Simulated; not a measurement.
# 1T-PbClBr bilayer (AA) in a perpendicular field, part 4 of 4

Aim: how the 1T-PbClBr bilayer (AA) screens a field along its normal, and what the field does to its bands. A positive field points along +c.

Plane-wave DFT, PBE-D3(BJ), built-in PAW (the session's first sound run).

So far, gap on the k-mesh (eV): step 2 (relaxing the slab, PBE D3(BJ)) 2.78; step 7 (single point, field 0.25 V/Å, PBE D3(BJ)) 2.47; step 8 (single point, field -0.25 V/Å, PBE D3(BJ)) 2.54; step 10 (with spin-orbit coupling, k-mesh 12×12×1, PBE spin-orbit) 2.21; step 12 (with spin-orbit coupling, k-mesh 12×12×1, field 0.2 V/Å, PBE spin-orbit) 1.95.

### 14. Varying the input (continued)

Electronic bands along the path, in eV, zero at the Fermi level:

```
  point  band 25  band 26  band 27  band 28  band 29  band 30  band 31  band 32
      Γ    -0.91    -0.91    -0.72    -0.25     2.76     2.95     4.42     4.42
halfway    -0.93    -0.91    -0.38    -0.15     3.47     3.71     4.44     4.65
      M    -1.08    -0.98    -0.47    -0.36     3.64     3.77     5.06     5.16
halfway    -1.05    -0.94    -0.29    -0.18     4.07     4.18     4.90     5.04
      K    -1.00    -0.91    -0.25     0.00     4.50     4.66     4.82     4.89
halfway    -1.02    -0.86    -0.26    -0.16     3.89     4.04     4.18     4.44
      Γ    -0.91    -0.91    -0.72    -0.25     2.76     2.95     4.42     4.42
```

```
                               quantity  this run  earlier run  difference
          dipole along the normal (e·Å)   0.01279      0.01279      1.2e-6
                gap along the path (eV)     2.758        2.758     -4.0e-6
smallest direct gap along the path (eV)     3.005        3.005     -4.0e-6
                 gap on the k-mesh (eV)     2.758        2.758     -3.7e-6
```

Nothing in the table moves by 0.01 in its unit (for the dipole 0.5 % and 5e-5 e·Å). The run took 13 SCF cycles against 12.

On this path the gap is indirect, 2.76 eV, with the valence top at K and the conduction bottom at Γ. The least direct gap is 3.01 eV.

### 15. The same run with other settings: kpoints.mp_grid.shift = [0.5, 0.5, 0.0]

Another changed input: it repeats the earlier run at 0.03 V/Å with kpoints.mp_grid.shift to [0.5, 0.5, 0.0].

The input, input.yaml:

```yaml
crystal:
  lattice:
    - [4.3757140905, 0.0, 0.0]
    - [-2.1878570452, 3.789479562, 0.0]
    - [0.0, 0.0, 27.2156388092]
  atoms:
    - { symbol: Br, position: [0.6666666667, 0.3333333333, 0.3306922194] }
    - { symbol: Pb, position: [0.0, 0.0, 0.3939177387] }
    - { symbol: Cl, position: [0.3333333333, 0.6666666667, 0.4478133212] }
    - { symbol: Br, position: [0.6666666667, 0.3333333333, 0.5519945107] }
    - { symbol: Pb, position: [0.0, 0.0, 0.6149503287] }
    - { symbol: Cl, position: [0.3333333333, 0.6666666667, 0.6693077806] }
kpoints:
  mp_grid: { grid: [18, 18, 1], shift: [0.5, 0.5, 0.0] }
  band_path:
    path: [[0, 0, 0], [0.5, 0, 0], [0.33333333, 0.33333333, 0], [0, 0, 0]]
    npoints: 16
hamiltonian:
  xc: pbe
  dispersion: d3bj
scf:
  occupations: { method: fermi_dirac, width: 0.05 }
  convergence: { dr2_threshold: 1.0e-10 }
efield:
  axis: 3
  dipole_correction: true
  ramp_position: 0.97
  ramp_width: 0.06
  amplitude: 0.03
output:
  write_potential: true
  write_density: true
  volumetric_format: npy
```

On the command line:

```
> dft run input.yaml --threads 4 --pin off --max-ram 6144MiB --backend cpu --events-out ev --progress --plain --runs-dir out
```

Numbers of over 12 decimals in the logs are rounded to 6 here.

The program printed:

```text
Warning: crystal.symmetry: narrowed to the stabiliser of the k-point mesh — unitary ops 6 → 2; excluded 4 operations that carry a point of the 18×18×1 mesh (shift [0.5, 0.5, 0]) off the mesh (the run samples exactly the mesh kpoints.mp_grid names, as under crystal.symmetry.detect: false, and its converged state has the mesh's symmetry, not the crystal's; ε∞, the Born charges and the force constants of a linear response (`dielectric:` by the response, `phonons.method: dfpt`) are averaged over those of the crystal's operations that the state keeps within a tolerance, where `mesh_tensors`, `unaveraged_element` or `gamma_mean_max_change_ev_ang2` stands beside them; [rest of the remark cut]
[...]
Crystal: 6 atoms, lattice volume = 451.281 Å³
Basis set: ecut = 420 eV, 8869 PW (Γ)
Bands: 34, of which v1, the nominal top of the filled ones, is band 28 counted from 1 (27 counted from 0)
Symmetry: 2 space group operations
k-points: 90 of 324 (time reversal used)
[...]
SCF iter   1: F=—  HF=-31546.658864 eV  |F-HF|=—  |Δ(HF+E_count)|=         —  Δρ=1.83e-2  dr2=3.78e0  ethr=3.10e-3  p=0.030 e·Å  D=1.19e-2 V/Å  ΔV_dip=-0.32 eV  dr2_dipole=1.11e-5  V_vac-E_F(+/−)=5.70/5.27 eV  ⟨swp⟩=10.5  Hψ=15915  notcnv=0
[...]
SCF iter  12: F=-31545.539817 eV  HF=-31545.539817 eV  |F-HF|=3.64e-11  |Δ(HF+E_count)|=  2.91e-10  Δρ=7.47e-8  dr2=2.80e-11  ethr=1.00e-12  p=0.013 e·Å  D=5.13e-3 V/Å  ΔV_dip=-0.14 eV  dr2_dipole=1.11e-13  V_vac-E_F(+/−)=5.90/5.29 eV  ⟨swp⟩=10.8  Hψ=11036  notcnv=0
SCF 1 converged in 12 iterations: F = -31545.539817 eV  dr2 = 2.80e-11
[...]
SCF converged after 12 iterations
Free energy (F): -31545.539817 eV
[...]
Internal energy: -31545.539817 eV  (E = F + TS)
E sigma→0 (E₀):  -31545.539817 eV
Fermi energy:    -1.121557 eV
Dipole field:    D = 0.005128 V/Å  (p = 0.012789 e·Å, saw-weighted, corrected)
Work function:   not extracted (applied field tilts the vacuum); planar V_es + V_field profile in the machine report
[...]
--- Band table (eV; the first three rows and the last of 90) ---
  k-point 0: bands = [... 24 lower, -3.4794, -3.4672, -3.2108, -2.8027, 0.2611, 0.4471, 1.8359, 1.8824, ... 2 higher]
  k-point 1: bands = [... 24 lower, -3.4820, -3.4706, -3.0599, -2.7948, 0.4475, 0.6171, 1.7320, 1.8655, ... 2 higher]
  k-point 2: bands = [... 24 lower, -3.4823, -3.4563, -2.9286, -2.7839, 0.6924, 0.8614, 1.6159, 1.8498, ... 2 higher]
  k-point 89: bands = [... 24 lower, -3.6349, -3.5372, -3.0322, -2.9099, 1.0743, 1.2164, 2.4995, 2.5917, ... 2 higher]
```

Run time: 32 s. Hardware: 4 threads of AMD EPYC 9R14 (Zen 4), shared host; peak memory 1.8 GiB.

This step gave:

```yaml
gap_on_the_k_mesh: 2.786 eV
```

Deep bands are left out, so band numbers here count from the lowest band kept and differ from the log's. The electronic bands at the labelled points (eV, zero at the Fermi level of the run, which the smearing sets inside the gap; v1 is the highest filled band, c1 the lowest empty one):

```
  point     v4     v3     v2     v1    c1    c2    c3    c4
      Γ  -2.34  -2.34  -2.16  -1.69  1.32  1.51  2.99  2.99
halfway  -2.37  -2.35  -1.82  -1.59  2.03  2.27  3.00  3.21
      M  -2.52  -2.42  -1.91  -1.80  2.20  2.34  3.62  3.72
halfway  -2.49  -2.38  -1.73  -1.62  2.64  2.74  3.46  3.60
      K  -2.44  -2.35  -1.69  -1.44  3.06  3.22  3.38  3.45
halfway  -2.45  -2.30  -1.70  -1.59  2.45  2.60  2.74  3.00
      Γ  -2.34  -2.34  -2.16  -1.69  1.32  1.51  2.99  2.99
```

```
                               quantity  this run  earlier run  difference
          dipole along the normal (e·Å)   0.01279      0.01279     -3.8e-9
                gap along the path (eV)     2.758        2.758     -1.0e-6
smallest direct gap along the path (eV)     3.005        3.005     -1.0e-6
                 gap on the k-mesh (eV)     2.786        2.758       0.028
```

What moves beyond 0.01 in its unit (for the dipole 0.5 % and 5e-5 e·Å): gap on the k-mesh (+0.0276 eV).

### 16. Summary of results

```json
{
  "gap without field": "2.78 eV",
  "ionisation energy, upper face": "7.11 eV",
  "electron affinity, upper face": "4.33 eV",
  "step between the vacuum levels": "0.121 eV",
  "equivalent conductor thickness, atoms held": "8.69 Å",
  "largest split over 2k that stays linear in k at 0 V/Å": "0.733 eV Å",
  "largest split over 2k that stays linear in k at 0.2 V/Å": "0.368 eV Å"
}
```

In words: The induced dipole equals that of a perfect conductor 8.69 Å thick, while the outer atoms lie 9.22 Å apart; an out-of-plane ε follows only once a thickness t is chosen, by 1 − 1/ε = 8.69 Å / t. The two faces differ: the vacuum level above lies 0.12 eV higher than the one below. The gap goes from 2.78 eV to 2.54 eV at -0.25 V/Å. In a field the lowest empty level of a wide-gap layer can be a state in the vacuum, whose place depends on the cell. With the field reversed the gap is 2.47 eV at 0.25 V/Å. Semilocal functionals give gaps that are too small, and excitons are not included. The field series itself is without spin-orbit coupling.

[Logs are printed without paths, hosts, clocks, repeated set-up lines and the standing remarks that a program may print on its own settings, such as how far it seeks lower states.]

[Hosts, paths, dates, database ids (printed as entryN), source tags and the programs' standing remarks are cut or masked in the printed files.]

[Maps of the electrostatic potential energy from the program leave out the sawtooth potential of an applied field or a dipole correction, so their vacuum need not be flat; planar profiles and work functions include it.]
